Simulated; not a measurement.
**1T-NiI2 monolayer in a perpendicular field**

Aim: how the 1T-NiI2 monolayer screens a field along its normal, and what the field does to its bands. A positive field points along +c.

Main program and level: unnamed code; plane-wave DFT, PBE-D3(BJ), built-in PAW (set soft_1); PAW set soft_1.

## 1. The structure

The cell holds 3 atoms: 2 I and 1 Ni. Cell: a = 3.970 Å, b = 3.970 Å, c = 35.803 Å, α = 90.0°, β = 90.0°, γ = 120.0°. Vacuum lies along c.

## 2. Relaxation

The starting cell is a guess, so the in-plane lattice and the atoms are relaxed first, with the slab cut off from its images along the normal.

The input, input.yaml:

```yaml
crystal:
  lattice:
    - [3.97, 0.0, 0.0]
    - [-1.985, 3.438120853, 0.0]
    - [0.0, 0.0, 35.8034231151]
  atoms:
    - { symbol: I, position: [0.6666666667, 0.3333333333, 0.4664358474] }
    - { symbol: Ni, position: [0.0, 0.0, 0.5], spin: 2.0 }
    - { symbol: I, position: [0.3333333333, 0.6666666667, 0.5335641526] }
  periodic: [true, true, false]
magnetization:
  spin_polarized: true
kpoints:
  mp_grid: { grid: [12, 12, 1] }
hamiltonian:
  xc: pbe
  dispersion: d3bj
  pseudopotentials: { kind: paw, paw: { folder: soft_1 } }
scf:
  occupations: { method: fermi_dirac, width: 0.05 }
  convergence: { dr2_threshold: 1.0e-09 }
relax:
  f_tol: 0.004
  max_steps: 90
  cell: {}
output:
  write_potential: true
  write_density: true
  volumetric_format: npy
```

Command:

```console
dft run input.yaml --threads 2 --pin off --max-ram 3072MiB --backend cpu --events-out ev --progress --plain --runs-dir out
```

Numbers of over 12 decimals in the logs are rounded to 6 here.

Output:

```text
Warning: relax.cell: scf.convergence.dr2_threshold = 1e-9 eV is looser than the 1.95001582992e-10 eV advised for a relaxation that steers and ends on the stress (1e-10 eV for each atom of the cell: 3, times the square of relax.cell.stress_2d_tol = 0.05 N/m over 12.4 Å (the atoms' height at the walk's start and 5 Å past either face), 4.031e-2 GPa, over a crystal's default 0.05). What an SCF threshold leaves in a stress goes as its square root, and in the free energy as the threshold itself, and one threshold admits the most on a small cell: [figures from the program's tests cut] Set scf.convergence.dr2_threshold to 1.95001582992e-10 eV or tighter. [rest of the remark cut]
Engine: dft, x86_64-unknown-linux-gnu
Pseudopotentials: kind: paw
Pseudopotential: I, paw, valence charge 17, recommended cutoff 420 eV (normal), soft_1/I.paw
Pseudopotential: Ni, paw, valence charge 18, recommended cutoff 420 eV (normal), soft_1/Ni.paw
Functional definition: PBE
  parameter kappa = 0.804
  parameter beta = 0.066725
  exchange = pbe_x(kappa = kappa, mu = beta*pi^2/3)
  correlation = pbe_c(beta = beta)
Crystal: 3 atoms, lattice volume = 488.693 Å³
Basis set: ecut = 420 eV, 9659 PW (Γ), exchange–correlation on 54×54×480 points (8 copies of the dense FFT grid, shifted against one another)
Bands: 33, of which v1, the nominal top of the filled ones, is band 26 counted from 1 (25 counted from 0)
Symmetry: 12 space group operations
Space group: P-3m1 (ITA 164), of the structure as read, at distance tolerance 7.9e-5 Å
Magnetic group: BNS 164.85 (UNI 1315), of the structure as read, at distance tolerance 7.9e-5 Å
k-points: 19 of 144
Non-local potential: I, projectors of the file, l = 0: 2, l = 1: 2, l = 2: 2, l = 3: 1
Non-local potential: Ni, projectors of the file, l = 0: 3, l = 1: 2, l = 2: 3, l = 3: 1
PAW form: soft (Blöchl's): semilocal exchange-correlation on the pseudo side does not see the compensation charge
PAW one-centre angular grid: I, 590 points (default); XC on 64 Gauss nodes
PAW one-centre angular grid: Ni, 590 points (default); XC on 64 Gauss nodes
Initial density: superposition of atomic densities (neutral atoms: chi_scale 0, normalization atom)
Starting moments: Σ|m| = 2 μB on 1 of 3 sites
Initial wavefunctions: pseudopotential atomic-orbital guess
Functional: x = pbe(κ = 0.804, μ = 0.219515), c = pbe(β = 0.066725)
iter 1 solved again at ethr=1.29e-3 eV; its pass at ethr=3.10e-3 eV (dr2=6.73e-1 eV) is discarded
SCF iter   1: F=—  HF=-20864.296258 eV  |F-HF|=—  |Δ(HF+E_count)|=         —  Δρ=1.62e-2 (↑5.54e-3 ↓1.62e-2)  dr2=6.81e-1  dr2_m=4.51e-1  M=1.999 μB ∫|m|=2.024 μB  β_m=0.30  ethr=1.29e-3  ⟨swp⟩=1.8  Hψ=12013  notcnv=0
Mixer restart at iter 1: flushing history
preconditioner: auto → Resta (q_TF=auto, 1.878 Å⁻¹)  ε∞=1.7  [insulator: Δε(μ)=0.549 eV  Ē_g=9.748 eV  σ=0.050 eV  W_gap=0.99  n_scr=50 (ndim 8)  ℏωp=8.2 eV  f_vac=0.817  D(μ)=0.01/eV (n_scr^D=0)  ε∞_Penn≈1.7  vacuum switching on, ρ_ref=6.9e-3 e/Å³]
spin=Collinear: Resta preconditioning applied to the charge; magnetization (m = ρ↑ − ρ↓) channel mixes plain (no charge-response kernel on spin).
SCF iter   2: F=—  HF=-20865.225758 eV  |F-HF|=—  |Δ(HF+E_count)|=   9.29e-1  Δρ=9.48e-3 (↑7.06e-3 ↓9.48e-3)  dr2=1.27e-1  dr2_m=2.46e-1  M=1.999 μB ∫|m|=2.037 μB  β_m=0.48  ethr=1.29e-3  ⟨swp⟩=4.8  Hψ=2627  notcnv=0  defer=6
SCF iter   3: F=—  HF=-20865.947427 eV  |F-HF|=—  |Δ(HF+E_count)|=         —  Δρ=1.66e-2 (↑1.25e-3 ↓1.66e-2)  dr2=1.12e0  dr2_m=3.18e-1  M=1.946 μB ∫|m|=1.995 μB  β_m=0.48  ethr=2.44e-4  ⟨swp⟩=3.6  Hψ=2955  notcnv=0  defer=70
SCF iter   4: F=—  HF=-20866.173099 eV  |F-HF|=—  |Δ(HF+E_count)|=   2.26e-1  Δρ=2.34e-3 (↑2.34e-3 ↓1.73e-3)  dr2=2.30e-2  dr2_m=6.58e-3  M=1.986 μB ∫|m|=2.065 μB  β_m=0.57  ethr=2.44e-4  ⟨swp⟩=5.7  Hψ=3504  notcnv=0  defer=72
SCF iter   5: F=—  HF=-20866.182466 eV  |F-HF|=—  |Δ(HF+E_count)|=   9.37e-3  Δρ=2.54e-3 (↑2.33e-4 ↓2.54e-3)  dr2=2.22e-2  dr2_m=7.87e-3  M=1.977 μB ∫|m|=2.053 μB  β_m=0.58  ethr=4.42e-5  ⟨swp⟩=3.1  Hψ=3203  notcnv=0  defer=72
SCF iter   6: F=—  HF=-20866.182368 eV  |F-HF|=—  |Δ(HF+E_count)|=   9.80e-5  Δρ=4.90e-4 (↑4.90e-4 ↓3.64e-4)  dr2=1.79e-4  dr2_m=7.26e-4  M=1.978 μB ∫|m|=2.057 μB  β_m=0.57  ethr=4.26e-5  ⟨swp⟩=2.9  Hψ=1989  notcnv=0  defer=72
SCF iter   7: F=—  HF=-20866.182487 eV  |F-HF|=—  |Δ(HF+E_count)|=   1.19e-4  Δρ=1.78e-4 (↑1.23e-4 ↓1.78e-4)  dr2=3.44e-5  dr2_m=9.70e-5  M=1.976 μB ∫|m|=2.055 μB  β_m=0.77  ethr=3.44e-7  ⟨swp⟩=4.0  Hψ=2959  notcnv=0  defer=72
SCF iter   8: F=—  HF=-20866.182504 eV  |F-HF|=—  |Δ(HF+E_count)|=   1.70e-5  Δρ=1.19e-4 (↑2.95e-5 ↓1.19e-4)  dr2=8.21e-5  dr2_m=1.08e-5  M=1.976 μB ∫|m|=2.055 μB  β_m=0.71  ethr=6.62e-8  ⟨swp⟩=3.5  Hψ=2725  notcnv=0  defer=72
SCF iter   9: F=—  HF=-20866.182500 eV  |F-HF|=—  |Δ(HF+E_count)|=   4.10e-6  Δρ=2.46e-5 (↑7.25e-6 ↓2.46e-5)  dr2=3.06e-6  dr2_m=5.60e-7  M=1.975 μB ∫|m|=2.054 μB  β_m=0.70  ethr=6.62e-8  ⟨swp⟩=3.1  Hψ=2104  notcnv=0  defer=72
SCF iter  10: F=—  HF=-20866.182499 eV  |F-HF|=—  |Δ(HF+E_count)|=   6.89e-7  Δρ=2.38e-6 (↑2.12e-6 ↓2.38e-6)  dr2=2.77e-8  dr2_m=1.69e-8  M=1.975 μB ∫|m|=2.054 μB  β_m=0.85  ethr=5.89e-9  ⟨swp⟩=3.6  Hψ=2592  notcnv=0  defer=72
SCF iter  11: F=—  HF=-20866.182499 eV  |F-HF|=—  |Δ(HF+E_count)|=   1.26e-8  Δρ=2.72e-6 (↑4.60e-7 ↓2.72e-6)  dr2=3.54e-8  dr2_m=7.64e-9  M=1.975 μB ∫|m|=2.054 μB  β_m=0.81  ethr=5.34e-11  ⟨swp⟩=3.9  Hψ=2966  notcnv=0  defer=72
SCF iter  12: F=—  HF=-20866.182499 eV  |F-HF|=—  |Δ(HF+E_count)|=  1.86e-10  Δρ=1.36e-6 (↑1.93e-7 ↓1.36e-6)  dr2=8.37e-9  dr2_m=1.87e-9  M=1.975 μB ∫|m|=2.054 μB  β_m=0.90  ethr=5.34e-11  ⟨swp⟩=2.3  Hψ=1686  notcnv=0  defer=72
SCF iter  13: F=—  HF=-20866.182499 eV  |F-HF|=—  |Δ(HF+E_count)|=   2.05e-9  Δρ=2.60e-7 (↑8.48e-8 ↓2.60e-7)  dr2=3.72e-10  dr2_m=4.45e-11  M=1.975 μB ∫|m|=2.054 μB  β_m=0.95  ethr=1.61e-11  ⟨swp⟩=2.6  Hψ=1823  notcnv=0  defer=72
SCF iter  14: F=-20866.182499 eV  HF=-20866.182499 eV  |F-HF|=1.31e-10  |Δ(HF+E_count)|=   1.00e-9  Δρ=2.98e-8 (↑7.30e-9 ↓2.98e-8)  dr2=4.82e-12  dr2_m=1.26e-12  M=1.975 μB ∫|m|=2.054 μB  ethr=1.00e-12  ⟨swp⟩=8.4  Hψ=8456  notcnv=0
SCF 1 converged in 14 iterations: F = -20866.182499 eV  dr2 = 4.82e-12
  greatest PAW one-centre occupation: 1.001 electrons in one spin orbital (limit 2), on the Ni atom at site 1 (counted from 0), in its partial waves of l = 1
[...]
SCF iter   1: F=—  HF=-20866.913762 eV  |F-HF|=—  |Δ(HF+E_count)|=         —  Δρ=2.96e-5 (↑1.10e-5 ↓2.96e-5)  dr2=5.23e-6  dr2_m=5.19e-7  M=1.993 μB ∫|m|=2.076 μB  β_m=0.65  ethr=2.38e-6  ⟨swp⟩=5.0  Hψ=14054  notcnv=0
eigensolver tolerance schedule: the retry pair's looser diagonalisation over-reported the residual by 235.37 of it (diagonalisation noise at 0.22 of the residual, at the tolerance the schedule requests for it); recorded, not acted on — ethr = c·dr2/N_el stays at c = 1.0e-1
preconditioner: auto → Resta (q_TF=auto, 1.888 Å⁻¹)  ε∞=1.8  [insulator: Δε(μ)=0.288 eV  Ē_g=9.249 eV  σ=0.050 eV  W_gap=0.88  n_scr=38 (ndim 8)  ℏωp=8.4 eV  f_vac=0.802  D(μ)=0.14/eV (n_scr^D=2)  ε∞_Penn≈1.8  vacuum switching on, ρ_ref=6.2e-3 e/Å³]
spin=Collinear: Resta preconditioning applied to the charge; magnetization (m = ρ↑ − ρ↓) channel mixes plain (no charge-response kernel on spin).
SCF iter   2: F=—  HF=-20866.913796 eV  |F-HF|=—  |Δ(HF+E_count)|=   3.39e-5  Δρ=9.78e-6 (↑9.78e-6 ↓6.28e-6)  dr2=1.11e-6  dr2_m=2.01e-8  M=1.993 μB ∫|m|=2.076 μB  β_m=0.48  ethr=1.01e-8  ⟨swp⟩=3.9  Hψ=2930  notcnv=0
SCF iter   3: F=—  HF=-20866.913797 eV  |F-HF|=—  |Δ(HF+E_count)|=   1.19e-6  Δρ=8.57e-6 (↑8.57e-6 ↓8.08e-6)  dr2=6.65e-7  dr2_m=1.72e-9  M=1.993 μB ∫|m|=2.076 μB  β_m=0.43  ethr=2.13e-9  ⟨swp⟩=3.0  Hψ=2622  notcnv=0
SCF iter   4: F=—  HF=-20866.913797 eV  |F-HF|=—  |Δ(HF+E_count)|=   1.66e-7  Δρ=5.00e-6 (↑9.63e-7 ↓5.00e-6)  dr2=1.22e-7  dr2_m=2.98e-8  M=1.993 μB ∫|m|=2.076 μB  β_m=0.48  ethr=1.28e-9  ⟨swp⟩=3.2  Hψ=2126  notcnv=0
SCF iter   5: F=—  HF=-20866.913797 eV  |F-HF|=—  |Δ(HF+E_count)|=   3.12e-7  Δρ=4.10e-6 (↑1.66e-6 ↓4.10e-6)  dr2=6.03e-8  dr2_m=3.32e-8  M=1.993 μB ∫|m|=2.076 μB  β_m=0.74  ethr=2.35e-10  ⟨swp⟩=3.0  Hψ=2126  notcnv=0
SCF iter   6: F=—  HF=-20866.913797 eV  |F-HF|=—  |Δ(HF+E_count)|=   4.99e-7  Δρ=1.15e-6 (↑1.15e-6 ↓8.48e-7)  dr2=2.01e-9  dr2_m=3.93e-9  M=1.993 μB ∫|m|=2.076 μB  β_m=0.86  ethr=1.16e-10  ⟨swp⟩=4.0  Hψ=2879  notcnv=0
SCF iter   7: F=—  HF=-20866.913797 eV  |F-HF|=—  |Δ(HF+E_count)|=   3.19e-9  Δρ=1.09e-6 (↑3.74e-7 ↓1.09e-6)  dr2=8.10e-9  dr2_m=6.02e-10  M=1.993 μB ∫|m|=2.076 μB  β_m=0.86  ethr=3.86e-12  ⟨swp⟩=5.1  Hψ=3263  notcnv=0
SCF iter   8: F=—  HF=-20866.913797 eV  |F-HF|=—  |Δ(HF+E_count)|=   6.69e-9  Δρ=3.37e-7 (↑7.45e-8 ↓3.37e-7)  dr2=6.74e-10  dr2_m=8.25e-11  M=1.993 μB ∫|m|=2.076 μB  β_m=0.88  ethr=3.86e-12  ⟨swp⟩=3.4  Hψ=2750  notcnv=0
iter 9 met the thresholds in force, and the SCF goes on: an eigenvalue changes by 0.13 meV, over its tolerance of 0.06 meV (output.eigenvalues, Limitations)
SCF iter   9: F=-20866.913797 eV  HF=-20866.913797 eV  |F-HF|=7.28e-11  |Δ(HF+E_count)|=  7.42e-10  Δρ=2.30e-7 (↑1.25e-8 ↓2.30e-7)  dr2=2.88e-10  dr2_m=5.18e-11  M=1.993 μB ∫|m|=2.076 μB  β_m=0.92  ethr=1.30e-12  ⟨swp⟩=15.7  Hψ=10204  notcnv=0
iter 10 met the thresholds in force, and the SCF goes on: an eigenvalue changes by 0.06 meV, over its tolerance of 0.05 meV (output.eigenvalues, Limitations)
SCF iter  10: F=-20866.913797 eV  HF=-20866.913797 eV  |F-HF|=4.00e-11  |Δ(HF+E_count)|=  1.60e-10  Δρ=1.02e-7 (↑5.27e-9 ↓1.02e-7)  dr2=5.49e-11  dr2_m=1.03e-11  M=1.993 μB ∫|m|=2.076 μB  β_m=1.00  ethr=1.00e-12  ⟨swp⟩=7.9  Hψ=6777  notcnv=0
Mixer restart at iter 10: flushing history
SCF iter  11: F=-20866.913797 eV  HF=-20866.913797 eV  |F-HF|=6.91e-11  |Δ(HF+E_count)|=  1.16e-10  Δρ=1.07e-7 (↑5.09e-8 ↓1.07e-7)  dr2=1.02e-10  dr2_m=3.64e-12  M=1.993 μB ∫|m|=2.076 μB  ethr=1.00e-12  ⟨swp⟩=8.0  Hψ=6659  notcnv=0
SCF 8 converged in 11 iterations: F = -20866.913797 eV  dr2 = 1.02e-10
relax step   8: F+E_penalty+E_count = -20866.91379737 eV  Δ(F+E_penalty+E_count) = +5.567e-4 eV  max|allowed force component| = 1.341e-4 eV/Å  Δτ_max = 0.0000 Å  P = +0.001 N/m  Ω = 472.949 Å³  fix = [c, alpha, beta]  reactions: c +0.000 N/m  stress off target by 1.27e-3 N/m on what of the cell is left free  SCF on the basis re-selected at this cell (its energy is not comparable with the rows above)  (11 SCF iters)
basis re-selected at this cell: Δ(F+E_penalty+E_count) = +5.567e-4 eV, ΔP = +0.002 N/m vs the last step (what re-selecting the basis moved, of the pressure what is left beyond the Pulay correction that the steps carried, after the strain that the cell walked since its last selection, with what the two solves' SCF thresholds leave and, on support functions, any second-order correction that the steps lacked; it is no m [...]
WARN: The output density's exchange-correlation potential varies sharply where the density is thin. Do not read a vacuum level from v_tot or v_xc, or from such a field of the output density. On a cell that repeats whose density bears no net charge and no dipole along the vacuum's axis use v_es (v_loc + v_h of the components); under efield.dipole_correction with no amplitude use v_es + v_field, which holds any externa [...]
SCF converged after 11 iterations
an eigenvalue changed by more than its tolerance at an iteration that met the thresholds in force, so the SCF went on 2 times, its first undamped step at iteration 10: the last check found none over its tolerance
Magnetization: 1.9929 μB (26.9964 up, 25.0036 down)
Absolute magnetization: 2.0752 μB (∫|ρ↑−ρ↓|, with the PAW one-centre terms)
Spin contamination: 0.0045 ħ² per cell (⟨S²⟩ above its minimum at these occupations)
Per-site moments (μB) at R_I (Å): [(0.224279, 1.120949), (1.258622, 1.120949), (0.224279, 1.120949)]
Free energy (F): -20866.913797 eV
Harris-Foulkes:  -20866.913797 eV  (|F-HF|=6.91e-11)
Internal energy: -20866.912032 eV  (E = F + TS)
E sigma→0 (E₀):  -20866.912914 eV
Entropy (-TS):   -0.001766 eV (-0.589 meV/atom)
Fermi energy:    -4.996476 eV
--- Per-component energies (eV) ---
  E_band       = -1856.300791
  E_kinetic    = 654.542237
  E_local      = -145460.979993  (includes V_loc(G=0)·N_el)
  E_nonlocal   = 115.738890
  E_hartree    = 72228.843566
  E_xc         = -326.906664
  E_vxc        = -365.278166  (∫ρ·V_xc dr)
  E_paw        = -11225.728710  (= ΣΔE_a)
  E_vpaw       = -1258.008383  (= ΣTr[D̂ρ^β])
  E_aug_tail   = -0.004007  (compensation charges beyond the density's cutoff)
  E_ewald      = 63148.374919
  E_disp       = -0.792268  (pairwise vdW)
  E_smearing   = -0.001766  (= −TS)
  E_closure    = -0.000000  (closes the sum)
  Σ components = -20866.913797   (vs F -20866.913797, Δ=0.00e0)
--- Forces (eV/Å), atoms counted from 1 ---
  atom   1  I      0.00000000     0.00000000    -0.00013409
  atom   2  Ni     0.00000000     0.00000000     0.00000000
  atom   3  I      0.00000000    -0.00000000     0.00013409
  max |Σ_I F_I| component: 4.21e-30 eV/Å
--- 2D stress c σ (N/m, compression-positive) ---
        0.001270      -0.000000       0.000000
       -0.000000       0.001270       0.000000
        0.000000       0.000000       0.000000
  P = ½ c Tr σ = 0.0013 N/m
--- Band table (eV; the first three rows and the last of 38) ---
  k-point 0 ↑: bands = [... 22 lower, -6.9378, -6.0192, -6.0192, -5.1093, -5.1093, -1.4367, -0.6691, -0.4518, ... 3 higher]
  k-point 1 ↑: bands = [... 22 lower, -6.8500, -6.2707, -6.0827, -5.4055, -5.1530, -1.1871, -0.3870, -0.2982, ... 3 higher]
  k-point 2 ↑: bands = [... 22 lower, -6.7022, -6.5940, -6.2694, -5.9760, -5.2412, -0.7583, -0.4637, -0.1885, ... 3 higher]
  k-point 18 ↓: bands = [... 22 lower, -6.4848, -6.2065, -6.2065, -4.6442, -4.6442, -1.0837, 1.1298, 1.1298, ... 3 higher]
  the weakly bound empty levels are not read free of the cell's end (no_gap_told)
--- Relaxed structure (7 steps of the walk, 7 accepted, 1 SCFs on fresh bases) ---
  F+E_penalty+E_count = -20866.91379737 eV   max|allowed force component| = 1.341e-4 eV/Å   (the final SCF, on the basis selected at the relaxed cell)
  cell:  # Å, volume = 472.9486 Å³
    - [3.905524, 0.0, 0]
    - [-1.952762, 3.382283, 0]
    - [0, 0, 35.8034231151]
  atoms:
    - { symbol: I, position: [0.666667, 0.333333, 0.457640] }
    - { symbol: Ni, position: [0, 0, 0.5] }
    - { symbol: I, position: [0.333333, 0.666667, 0.542360] }
```

It took 2.8 min on 2 threads of Intel Xeon Platinum 8259CL at 2.50GHz (Skylake/Cascade Lake), shared host; peak memory 1.1 GiB; 5.6 min of CPU time.

Step by step:

```tsv
step	energy less that of the first step (eV)	largest force component (eV/Å)	volume (Å³)
1	0.0000	2.6927	488.69
2	-0.6483	0.7152	490.60
3	-0.7235	0.1551	482.21
4	-0.7311	0.0065	476.22
5	-0.7317	0.0157	474.05
6	-0.7319	0.0052	472.98
7	-0.7319	0.0000	472.95
8*	-0.7313	0.0001	472.95
```

Relaxation steps marked * repeat the geometry before them on a plane-wave basis chosen anew for their cell, so energy and pressure can jump there.

The run keeps the 12 symmetry operations that it works with, so distortions that break them were not tested.

```tsv
cell as run	before	after	change
a (Å)	3.970	3.906	-1.6 %
b (Å)	3.970	3.906	-1.6 %
```

The atoms that moved most (Å, along periodic axes as changes of fractional coordinates times the final cell, across vacuum about the mean position):

```tsv
atom	dx	dy	dz	length
I3	0.000	0.000	0.315	0.315
I1	0.000	0.000	-0.315	0.315
```

The relaxed structure:

```cif
data_structure
_symmetry_space_group_name_H-M 'P 1'
_symmetry_Int_Tables_number 1
_cell_length_a 3.9055
_cell_length_b 3.9055
_cell_length_c 35.8034
_cell_angle_alpha 90.000
_cell_angle_beta 90.000
_cell_angle_gamma 120.000
_cell_volume 472.95
loop_
_atom_site_label
_atom_site_type_symbol
_atom_site_fract_x
_atom_site_fract_y
_atom_site_fract_z
_atom_site_occupancy
I1 I 0.66667 0.33333 0.45764 1
Ni2 Ni 0.00000 0.00000 0.50000 1
I3 I 0.33333 0.66667 0.54236 1
```

This step gave:

```
energy at zero smearing : -20866.9129 eV
total moment            : 1.993 μB
site moments            : 0.2243, 1.259, 0.2243 μB
```

Site moment by atom:

```tsv
atom	site moment (μB)
I1	0.22
Ni2	1.26
I3	0.22
```

The lattice constant a goes from 3.970 to 3.906 Å.

[end of part 1 of 2]

[Logs are printed without paths, hosts, clocks, repeated set-up lines and the standing remarks that a program may print on its own settings, such as how far it seeks lower states.]

[Hosts, paths, dates, database ids (printed as entryN), source tags and the programs' standing remarks are cut or masked in the printed files.]

[Maps of the electrostatic potential energy from the program leave out the sawtooth potential of an applied field or a dipole correction, so their vacuum need not be flat; planar profiles and work functions include it.]
